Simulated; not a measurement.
# How settings change the result for hcp Mg, size series (64 atoms)

Aim: see how far forces, energy and pressure of hcp Mg, size series (64 atoms) move when the settings change, and what each change costs. A setting counts as converged where the r.m.s. difference of forces stays under 1 % of the r.m.s. force.

Main program and level: unnamed code; Kohn-Sham DFT, PBE, PAW (set soft_2), plane waves.

**1. The structure**

The cell holds 64 atoms: 64 Mg. Cell: a = 12.836 Å, b = 12.836 Å, c = 10.422 Å, α = 90.0°, β = 90.0°, γ = 120.0°. It derives from Mg (hcp), repeated 4×4×2. Hcp Mg (a = 3.209 Å, c = 5.211 Å), 4 x 4 x 2 conventional cells; every coordinate displaced by a Gaussian of 0.05 Å.

**2. Plane-wave single point**

This run is the reference for what follows, at a cutoff of 420 eV.

input.yaml reads:

```yaml
crystal:
  lattice:
    - [12.836, 0.0, 0.0]
    - [-6.418, 11.1163, 0.0]
    - [0.0, 0.0, 10.422]
  atoms:
    - { symbol: Mg, position: [0.99529, 0.99703, 0.00771] }
    - { symbol: Mg, position: [0.07697, 0.16039, 0.24725] }
    - { symbol: Mg, position: [0.99839, 0.9979, 0.50564] }
    - { symbol: Mg, position: [0.0854, 0.16268, 0.75621] }
    - { symbol: Mg, position: [0.99297, 0.25019, 0.00549] }
    - { symbol: Mg, position: [0.08586, 0.42001, 0.24528] }
    - { symbol: Mg, position: [0.00297, 0.2504, 0.49054] }
    - { symbol: Mg, position: [0.08491, 0.41257, 0.73954] }
    - { symbol: Mg, position: [0.99807, 0.49633, 0.99031] }
    - { symbol: Mg, position: [0.07293, 0.65851, 0.25156] }
    - { symbol: Mg, position: [0.0012, 0.50109, 0.50078] }
    - { symbol: Mg, position: [0.08081, 0.66099, 0.75534] }
    - { symbol: Mg, position: [0.00237, 0.74674, 0.00807] }
    - { symbol: Mg, position: [0.08035, 0.90934, 0.2523] }
    - { symbol: Mg, position: [0.99763, 0.74823, 0.50595] }
    - { symbol: Mg, position: [0.08697, 0.91503, 0.75156] }
    - { symbol: Mg, position: [0.24736, 0.99691, 0.99702] }
    - { symbol: Mg, position: [0.32973, 0.17024, 0.24504] }
    - { symbol: Mg, position: [0.25548, 0.00262, 0.49761] }
    - { symbol: Mg, position: [0.33642, 0.17023, 0.75887] }
    - { symbol: Mg, position: [0.24891, 0.24959, 0.00017] }
    - { symbol: Mg, position: [0.33276, 0.41419, 0.25215] }
    - { symbol: Mg, position: [0.24275, 0.24112, 0.499] }
    - { symbol: Mg, position: [0.33074, 0.41866, 0.74154] }
    - { symbol: Mg, position: [0.25425, 0.50288, 0.99927] }
    - { symbol: Mg, position: [0.33583, 0.67129, 0.25433] }
    - { symbol: Mg, position: [0.2495, 0.50312, 0.49552] }
    - { symbol: Mg, position: [0.32913, 0.65989, 0.75236] }
    - { symbol: Mg, position: [0.24348, 0.74642, 0.00095] }
    - { symbol: Mg, position: [0.33738, 0.9162, 0.25399] }
    - { symbol: Mg, position: [0.25175, 0.75113, 0.49282] }
    - { symbol: Mg, position: [0.33479, 0.91611, 0.74721] }
    - { symbol: Mg, position: [0.50044, 0.99693, 0.0065] }
    - { symbol: Mg, position: [0.58225, 0.16746, 0.25389] }
    - { symbol: Mg, position: [0.50014, 0.99413, 0.50098] }
    - { symbol: Mg, position: [0.58258, 0.16889, 0.74313] }
    - { symbol: Mg, position: [0.49825, 0.24897, 0.99994] }
    - { symbol: Mg, position: [0.57947, 0.41348, 0.25691] }
    - { symbol: Mg, position: [0.49559, 0.24698, 0.48817] }
    - { symbol: Mg, position: [0.57743, 0.41289, 0.73579] }
    - { symbol: Mg, position: [0.49997, 0.49931, 0.99631] }
    - { symbol: Mg, position: [0.58365, 0.67234, 0.24378] }
    - { symbol: Mg, position: [0.49645, 0.49162, 0.49842] }
    - { symbol: Mg, position: [0.57808, 0.66464, 0.75594] }
    - { symbol: Mg, position: [0.49803, 0.74501, 0.00348] }
    - { symbol: Mg, position: [0.5785, 0.91584, 0.24766] }
    - { symbol: Mg, position: [0.50036, 0.74539, 0.50011] }
    - { symbol: Mg, position: [0.58821, 0.91035, 0.74916] }
    - { symbol: Mg, position: [0.74722, 0.99429, 0.99841] }
    - { symbol: Mg, position: [0.82944, 0.17076, 0.25554] }
    - { symbol: Mg, position: [0.75457, 0.00294, 0.49559] }
    - { symbol: Mg, position: [0.83147, 0.16471, 0.74512] }
    - { symbol: Mg, position: [0.75348, 0.24939, 0.0014] }
    - { symbol: Mg, position: [0.83669, 0.41597, 0.24949] }
    - { symbol: Mg, position: [0.75988, 0.2547, 0.50465] }
    - { symbol: Mg, position: [0.83541, 0.41874, 0.76001] }
    - { symbol: Mg, position: [0.7495, 0.49201, 0.00502] }
    - { symbol: Mg, position: [0.82835, 0.66474, 0.24372] }
    - { symbol: Mg, position: [0.75895, 0.50438, 0.50036] }
    - { symbol: Mg, position: [0.82966, 0.66562, 0.74699] }
    - { symbol: Mg, position: [0.74786, 0.75121, 0.01034] }
    - { symbol: Mg, position: [0.84109, 0.91366, 0.24316] }
    - { symbol: Mg, position: [0.7504, 0.75325, 0.50394] }
    - { symbol: Mg, position: [0.83325, 0.91622, 0.74615] }
kpoints:
  mp_grid: { grid: [2, 2, 2] }
hamiltonian:
  xc: pbe
scf:
  occupations: { method: fermi_dirac, width: 0.1 }
output:
  forces: true
  stress: true
  populations: true
  dos:
    method: { smearing: { sigma: 0.08 } }
    de: 0.1
    projected: { site_lists: { Mg: [Mg] } }
  eigenvalues: true
  bader: true
  write_density: true
  write_potential: true
  volumetric_format: npy
```

Command:

```bash
$ dft run input.yaml --threads 8 --pin off --max-ram 15872MiB --backend cpu --events-out ev --progress --plain --runs-dir out
```

Numbers of over 12 decimals in the logs are rounded to 6 here.

The log of the run:

```text
Engine: dft, aarch64-unknown-linux-gnu
Pseudopotentials: kind: paw
Pseudopotential: Mg, paw, valence charge 10, recommended cutoff 420 eV (normal), Mg.paw
[... 5 lines on functional and potentials left out ...]
Crystal: 64 atoms, lattice volume = 1487.103 Å³
Basis set: ecut = 420 eV, 29123 PW (Γ), exchange–correlation on 180×180×144 points (8 copies of the dense FFT grid, shifted against one another)
Bands: 384, of which v1, the nominal top of the filled ones, is band 320 counted from 1 (319 counted from 0)
Symmetry: 1 space group operations
Space group: P1 (ITA 1), of the structure as read, at distance tolerance 1.1e-4 Å
k-points: 8
[... 3 lines on functional and potentials left out ...]
Initial density: superposition of atomic densities (neutral atoms: chi_scale 0, normalization atom), corrected by the library's trained network
Initial wavefunctions: pseudopotential atomic-orbital guess
Functional: x = pbe(κ = 0.804, μ = 0.219515), c = pbe(β = 0.066725)
SCF iter   1: F=—  HF=-123123.628642 eV  |F-HF|=—  |Δ(HF+E_count)|=         —  Δρ=1.33e-3  dr2=3.95e-2  ethr=1.77e-3  ⟨swp⟩=10.2  Hψ=12528  notcnv=0  defer=39
preconditioner: auto → Kerker (q_TF=auto, 2.371 Å⁻¹)  [metal: Δε(μ)=0.213 eV  Ē_g=4.822 eV  σ=0.100 eV  W_gap=0.42  n_scr=354 (ndim 8)  ℏωp=10.9 eV  f_vac=0.000  D(μ)=15.10/eV (n_scr^D=70)]
SCF iter   2: F=—  HF=-123123.631623 eV  |F-HF|=—  |Δ(HF+E_count)|=   2.98e-3  Δρ=9.45e-4  dr2=2.01e-2  ethr=6.18e-6  ⟨swp⟩=2.9  Hψ=4255  notcnv=0  defer=33
SCF iter   3: F=—  HF=-123123.629600 eV  |F-HF|=—  |Δ(HF+E_count)|=   2.02e-3  Δρ=1.94e-4  dr2=9.42e-4  ethr=3.14e-6  ⟨swp⟩=1.0  Hψ=3031  notcnv=0  defer=32
SCF iter   4: F=—  HF=-123123.629435 eV  |F-HF|=—  |Δ(HF+E_count)|=   1.65e-4  Δρ=3.54e-5  dr2=1.59e-5  ethr=1.47e-7  ⟨swp⟩=2.0  Hψ=3336  notcnv=0  defer=32
SCF iter   5: F=—  HF=-123123.628883 eV  |F-HF|=—  |Δ(HF+E_count)|=   5.52e-4  Δρ=7.80e-6  dr2=1.19e-6  ethr=2.49e-9  ⟨swp⟩=2.2  Hψ=4587  notcnv=0  defer=32
SCF iter   6: F=-123123.628884 eV  HF=-123123.628884 eV  |F-HF|=2.01e-8  |Δ(HF+E_count)|=   2.29e-7  Δρ=1.74e-6  dr2=7.29e-8  ethr=1.56e-11  ⟨swp⟩=16.8  Hψ=22207  notcnv=0
SCF 1 converged in 6 iterations: F = -123123.628884 eV  dr2 = 7.29e-8
  greatest PAW one-centre occupation: 1.000 electrons in one spin orbital (limit 2), on the Mg atom at site 8 (counted from 0), in its partial waves of l = 0
SCF converged after 6 iterations
Free energy (F): -123123.628884 eV
Harris-Foulkes:  -123123.628884 eV  (|F-HF|=2.01e-8)
Internal energy: -123123.043026 eV  (E = F + TS)
E sigma→0 (E₀):  -123123.335955 eV
Entropy (-TS):   -0.585857 eV (-9.154 meV/atom)
Fermi energy:    5.520830 eV
--- Per-component energies (eV) ---
  E_band       = -22947.807471
  E_kinetic    = 4784.563393
  E_local      = -104114.137127  (includes V_loc(G=0)·N_el)
  E_nonlocal   = 6123.927217
  E_hartree    = 37205.933960
  E_xc         = -1815.606605
  E_vxc        = -2342.048475  (∫ρ·V_xc dr)
  E_paw        = -18722.656721  (= ΣΔE_a)
  E_vpaw       = -1811.966826  (= ΣTr[D̂ρ^β])
  E_aug_tail   = -0.000208  (compensation charges beyond the density's cutoff)
  E_ewald      = -46585.066935
  E_smearing   = -0.585857  (= −TS)
  E_closure    = -0.000000  (closes the sum)
  Σ components = -123123.628884   (vs F -123123.628884, Δ=0.00e0)
--- Forces (eV/Å), atoms counted from 1 ---
  atom   1  Mg     0.17478194     0.03080545    -0.30795415
  atom   2  Mg     0.05088035     0.13383492     0.06610581
  atom   3  Mg     0.08258165    -0.00352344    -0.12245309
  atom   4  Mg    -0.16178718     0.04256160    -0.05918700
  atom   5  Mg     0.24766775    -0.05389080    -0.17957027
  atom   6  Mg     0.00648409    -0.03884899     0.01941211
  atom   7  Mg     0.02100179    -0.00092793     0.18283816
  atom   8  Mg    -0.10872691    -0.06584666     0.19559158
  atom   9  Mg     0.14228286     0.04682099     0.29234201
  atom  10  Mg     0.18447638     0.16465301     0.01153939
  atom  11  Mg     0.04194948    -0.01126672     0.00080685
  atom  12  Mg     0.00969080     0.17450874    -0.19695488
  atom  13  Mg    -0.23911235    -0.00251947    -0.23710557
  atom  14  Mg     0.12449315     0.14339266     0.05730063
[...]
atom  63  Mg    -0.02300259    -0.16358699    -0.15708057
  atom  64  Mg     0.08083268    -0.02097991     0.18655464
  max |Σ_I F_I| component: 2.05e-6 eV/Å
--- Stress (GPa, compression-positive) ---
       -0.537916      -0.023677       0.014515
       -0.023677      -0.544257      -0.016310
        0.014515      -0.016310       0.164919
  P = ⅓ Tr σ = -0.3058 GPa (-3.058 kbar)
--- Band table (eV; the first three rows and the last of 8) ---
  k-point 0: bands = ["-70.5108", "-70.4946", "-70.4931", "-70.4901", [... 368 levels ...], "8.6544", "8.6629", "8.6719", "8.6858", "8.6975", "8.7045", "8.7070", "8.7258", "8.7435", "8.7748", "8.8028", "8.8379"]
[...]
--- Löwdin populations: 64 sites ---
  site symbol       q [e]
     0     Mg      9.4520
     1     Mg      9.4527
     2     Mg      9.4520
[...]
63     Mg      9.4513
  spilling = 0.054783 (of n_electrons = 640.000000)
--- Bader charges: 64 sites ---
  site symbol  charge [e]  shift [e]
     0     Mg      0.0443     0.0000
     1     Mg      0.2491     0.0000
     2     Mg     -0.0065     0.0000
[...]
63     Mg      0.0532     0.0000
  estimated error of the sums over rays = 4.5e-4 e
```

Run time: 2.3 min. Hardware: 8 threads of Arm Neoverse V2, shared host; peak memory 12 GiB.

The program notes that it cut back its work space to fit the memory limit.

Numbers from this run:

* free energy: -123123.6289 eV
* free energy per atom: -1923.8067 eV/atom
* SCF cycles: 6
* pressure: -0.3058 GPa
* r.m.s. force component: 0.1447 eV/Å
* longest force: 0.5331 eV/Å
* Fermi energy: 5.521 eV
* levels partly filled by over 2 per cent: 78
* spilling of the projection: 0.05478

The r.m.s. force component of 0.14 eV/Å and the pressure of -0.31 GPa set the scale for the differences below.

**3. Functional r2SCAN (500 eV)**

The meta-GGA r2SCAN uses the kinetic energy density as well as the density and its gradient. Besides, the cutoff goes from 420 to 500 eV.

This step: Kohn-Sham DFT, r2SCAN, PAW (set soft_2), plane waves.

input.yaml, as its differences from that of step 2:

```diff
@@ -10,3 +10,3 @@
 hamiltonian:
-  xc: pbe
+  xc: r2scan
 scf:
@@ -22,5 +22 @@
   eigenvalues: true
-  bader: true
-  write_density: true
-  write_potential: true
-  volumetric_format: npy
```

The log of the run:

```text
[...]
Crystal: 64 atoms, lattice volume = 1487.103 Å³
Basis set: ecut = 500 eV, 37785 PW (Γ), exchange–correlation on 384×384×320 points (64 copies of the dense FFT grid, shifted against one another)
Bands: 384, of which v1, the nominal top of the filled ones, is band 320 counted from 1 (319 counted from 0)
Symmetry: 1 space group operations
[...]
k-points: 8
[...]
SCF iter   1: F=—  HF=-123289.839410 eV  |F-HF|=—  |Δ(HF+E_count)|=         —  Δρ=7.37e-3  dr2=2.81e-1  dr2_τ=1.90e-2  ethr=1.77e-3  ⟨swp⟩=10.8  Hψ=12260  notcnv=0  defer=40
[...]
SCF iter   6: F=—  HF=-123290.090247 eV  |F-HF|=—  |Δ(HF+E_count)|=   2.74e-4  Δρ=5.89e-6  dr2=5.18e-7  dr2_τ=6.27e-9  ethr=2.23e-9  ⟨swp⟩=2.1  Hψ=5643  notcnv=0  defer=73
SCF iter   7: F=-123290.090247 eV  HF=-123290.090246 eV  |F-HF|=7.63e-9  |Δ(HF+E_count)|=   3.32e-9  Δρ=1.47e-6  dr2=4.59e-8  dr2_τ=5.46e-10  ethr=1.56e-11  ⟨swp⟩=11.9  Hψ=13408  notcnv=0
SCF 1 converged in 7 iterations: F = -123290.090247 eV  dr2 = 4.59e-8
[...]
SCF converged after 7 iterations
Free energy (F): -123290.090247 eV
[...]
Internal energy: -123289.568111 eV  (E = F + TS)
E sigma→0 (E₀):  -123289.829179 eV
Entropy (-TS):   -0.522136 eV (-8.158 meV/atom)
Fermi energy:    5.560795 eV
[...]
Σ components = -123290.090247   (vs F -123290.090247, Δ=0.00e0)
--- Forces (eV/Å), atoms counted from 1 ---
  atom   1  Mg     0.19198224     0.02735501    -0.33247037
  atom   2  Mg     0.05729259     0.14355485     0.07580398
  atom   3  Mg     0.08666459    -0.00221418    -0.13662677
  atom   4  Mg    -0.17749877     0.04452747    -0.06986994
[...]
atom  64  Mg     0.08652652    -0.02539900     0.20459291
  max |Σ_I F_I| component: 7.72e-6 eV/Å
--- Stress (GPa, compression-positive) ---
       -1.112347      -0.031007       0.015823
       -0.031007      -1.121515      -0.017904
        0.015823      -0.017904      -0.482744
  P = ⅓ Tr σ = -0.9055 GPa (-9.055 kbar)
--- Band table (eV; the first three rows and the last of 8) ---
[...]
--- Löwdin populations: 64 sites ---
  site symbol       q [e]
     0     Mg      9.4190
     1     Mg      9.4194
     2     Mg      9.4195
[...]
63     Mg      9.4187
  spilling = 0.058100 (of n_electrons = 640.000000)
```

Run time: 2.6 min. Hardware: 8 threads; peak memory 12 GiB; 20 min of CPU time.

Forces differ from the reference by 13 meV/Å r.m.s., 9.1 % of their size; the pressure by -0.60 GPa.

**4. Γ point alone**

Dropping to Γ tests how far the cell itself samples the zone.

This step: Kohn-Sham DFT, PBE, PAW (set soft_2), plane waves.

input.yaml, the sections that differ from step 3:

```yaml
kpoints:
  mp_grid: { grid: [1, 1, 1] }
hamiltonian:
  xc: pbe
output:
  forces: true
  stress: true
  populations: true
  dos:
    method: { smearing: { sigma: 0.15 } }
    de: 0.1
    projected: { site_lists: { Mg: [Mg] } }
  eigenvalues: true
# crystal, scf: as in step 3
```

The log of the run:

```text
[...]
Crystal: 64 atoms, lattice volume = 1487.103 Å³
Basis set: ecut = 420 eV, 29123 PW (Γ), exchange–correlation on 180×180×144 points (8 copies of the dense FFT grid, shifted against one another)
Bands: 384, of which v1, the nominal top of the filled ones, is band 320 counted from 1 (319 counted from 0)
Symmetry: 1 space group operations
[...]
k-points: 1
[...]
SCF iter   1: F=—  HF=-123124.094895 eV  |F-HF|=—  |Δ(HF+E_count)|=         —  Δρ=3.68e-3  dr2=3.32e-1  ethr=1.77e-3  ⟨swp⟩=9.0  Hψ=1590  notcnv=0  defer=2
[...]
SCF iter   8: F=-123124.050239 eV  HF=-123124.050239 eV  |F-HF|=1.80e-8  |Δ(HF+E_count)|=   1.61e-7  Δρ=9.44e-7  dr2=3.17e-8  ethr=1.56e-11  ⟨swp⟩=9.0  Hψ=1652  notcnv=0
SCF 1 converged in 8 iterations: F = -123124.050239 eV  dr2 = 3.17e-8
[...]
SCF converged after 8 iterations
Free energy (F): -123124.050239 eV
[...]
Internal energy: -123122.619098 eV  (E = F + TS)
E sigma→0 (E₀):  -123123.334669 eV
Entropy (-TS):   -1.431141 eV (-22.362 meV/atom)
Fermi energy:    5.249713 eV
[...]
--- Forces (eV/Å), atoms counted from 1 ---
  atom   1  Mg     0.17090715     0.01557142    -0.37458538
  atom   2  Mg     0.03974370     0.12883587     0.10903281
  atom   3  Mg     0.07715263     0.00465213    -0.15471957
  atom   4  Mg    -0.12960541     0.03828583    -0.05744404
  atom   5  Mg     0.20977929    -0.04455810    -0.20700199
  atom   6  Mg     0.01591105    -0.03790920    -0.00585331
  atom   7  Mg     0.03874672    -0.00373003     0.19182953
  atom   8  Mg    -0.13868959    -0.05139280     0.17901073
  atom   9  Mg     0.12407419     0.03208884     0.27316540
  atom  10  Mg     0.17118599     0.15357266    -0.00804480
  atom  11  Mg     0.05401363     0.00681965     0.04909293
  atom  12  Mg     0.01844254     0.14332746    -0.20144694
  atom  13  Mg    -0.20966931     0.00314208    -0.29819775
  atom  14  Mg     0.12022704     0.13809892     0.07516002
[...]
atom  63  Mg    -0.00976861    -0.14661119    -0.22327750
  atom  64  Mg     0.06339721    -0.01962181     0.25774512
  max |Σ_I F_I| component: 4.25e-6 eV/Å
--- Stress (GPa, compression-positive) ---
       -0.482047      -0.009117       0.014250
       -0.009117      -0.496805      -0.022831
        0.014250      -0.022831       0.044350
  P = ⅓ Tr σ = -0.3115 GPa (-3.115 kbar)
--- Band table (eV) ---
[...]
--- Löwdin populations: 64 sites ---
  site symbol       q [e]
     0     Mg      9.4217
     1     Mg      9.4286
     2     Mg      9.4316
[...]
63     Mg      9.4297
  spilling = 0.056986 (of n_electrons = 640.000000)
```

Run time: 9.1 s. Hardware: 8 threads; peak memory 1.8 GiB; 68 s of CPU time.

Forces differ from the reference by 28 meV/Å r.m.s., 20 % of their size, far over a tolerance of 1 %; the energy by -6.6 meV/atom. The setting is coarser than the default on purpose.

**5. Cutoff 500 eV**

A higher cutoff tests whether the basis of the reference is converged. It goes from 420 to 500 eV.

input.yaml, the sections that differ from step 4:

```yaml
kpoints:
  mp_grid: { grid: [2, 2, 2] }
output:
  forces: true
  stress: true
  populations: true
  dos:
    method: { smearing: { sigma: 0.1 } }
    de: 0.1
    projected: { site_lists: { Mg: [Mg] } }
  eigenvalues: true
basis:
  ecutwfc: "500 eV"
# crystal, hamiltonian, scf: as in step 4
```

The log of the run:

```text
[...]
Crystal: 64 atoms, lattice volume = 1487.103 Å³
Basis set: ecut = 500 eV, 37785 PW (Γ), exchange–correlation on 192×192×160 points (8 copies of the dense FFT grid, shifted against one another)
Bands: 384, of which v1, the nominal top of the filled ones, is band 320 counted from 1 (319 counted from 0)
Symmetry: 1 space group operations
[...]
k-points: 8
[...]
SCF iter   1: F=—  HF=-123123.637551 eV  |F-HF|=—  |Δ(HF+E_count)|=         —  Δρ=1.33e-3  dr2=3.96e-2  ethr=1.77e-3  ⟨swp⟩=10.8  Hψ=12211  notcnv=0  defer=39
[...]
SCF iter   5: F=—  HF=-123123.638975 eV  |F-HF|=—  |Δ(HF+E_count)|=   3.41e-4  Δρ=7.64e-6  dr2=1.16e-6  ethr=2.30e-9  ⟨swp⟩=3.0  Hψ=6378  notcnv=0  defer=33
SCF iter   6: F=-123123.638975 eV  HF=-123123.638975 eV  |F-HF|=2.46e-8  |Δ(HF+E_count)|=   1.72e-7  Δρ=1.74e-6  dr2=7.43e-8  ethr=1.56e-11  ⟨swp⟩=12.4  Hψ=13974  notcnv=0
SCF 1 converged in 6 iterations: F = -123123.638975 eV  dr2 = 7.43e-8
[...]
SCF converged after 6 iterations
Free energy (F): -123123.638975 eV
[...]
Internal energy: -123123.053133 eV  (E = F + TS)
E sigma→0 (E₀):  -123123.346054 eV
Entropy (-TS):   -0.585842 eV (-9.154 meV/atom)
Fermi energy:    5.520734 eV
[...]
Σ components = -123123.638975   (vs F -123123.638975, Δ=0.00e0)
--- Forces (eV/Å), atoms counted from 1 ---
  atom   1  Mg     0.17476996     0.03080116    -0.30793744
  atom   2  Mg     0.05087629     0.13382778     0.06610270
  atom   3  Mg     0.08257702    -0.00352534    -0.12245108
  atom   4  Mg    -0.16178747     0.04256180    -0.05919222
[...]
atom  64  Mg     0.08082882    -0.02098163     0.18654506
  max |Σ_I F_I| component: 1.35e-6 eV/Å
--- Stress (GPa, compression-positive) ---
       -0.538865      -0.023674       0.014514
       -0.023674      -0.545199      -0.016309
        0.014514      -0.016309       0.163879
  P = ⅓ Tr σ = -0.3067 GPa (-3.067 kbar)
--- Band table (eV; the first three rows and the last of 8) ---
[...]
--- Löwdin populations: 64 sites ---
  site symbol       q [e]
     0     Mg      9.4520
     1     Mg      9.4527
     2     Mg      9.4521
[...]
63     Mg      9.4513
  spilling = 0.054778 (of n_electrons = 640.000000)
```

It took 1.7 min on 8 threads; peak memory 12 GiB.

Forces differ from the reference by 0.007 meV/Å r.m.s., 0.0047 % of their size, well within a tolerance of 1 %; the energy by -0.16 meV/atom.

(Part 1 of 2 ends here.)

[Logs are printed without paths, hosts, clocks, repeated set-up lines and the standing remarks that a program may print on its own settings, such as how far it seeks lower states.]

[Hosts, paths, dates, database ids (printed as entryN), source tags and the programs' standing remarks are cut or masked in the printed files.]
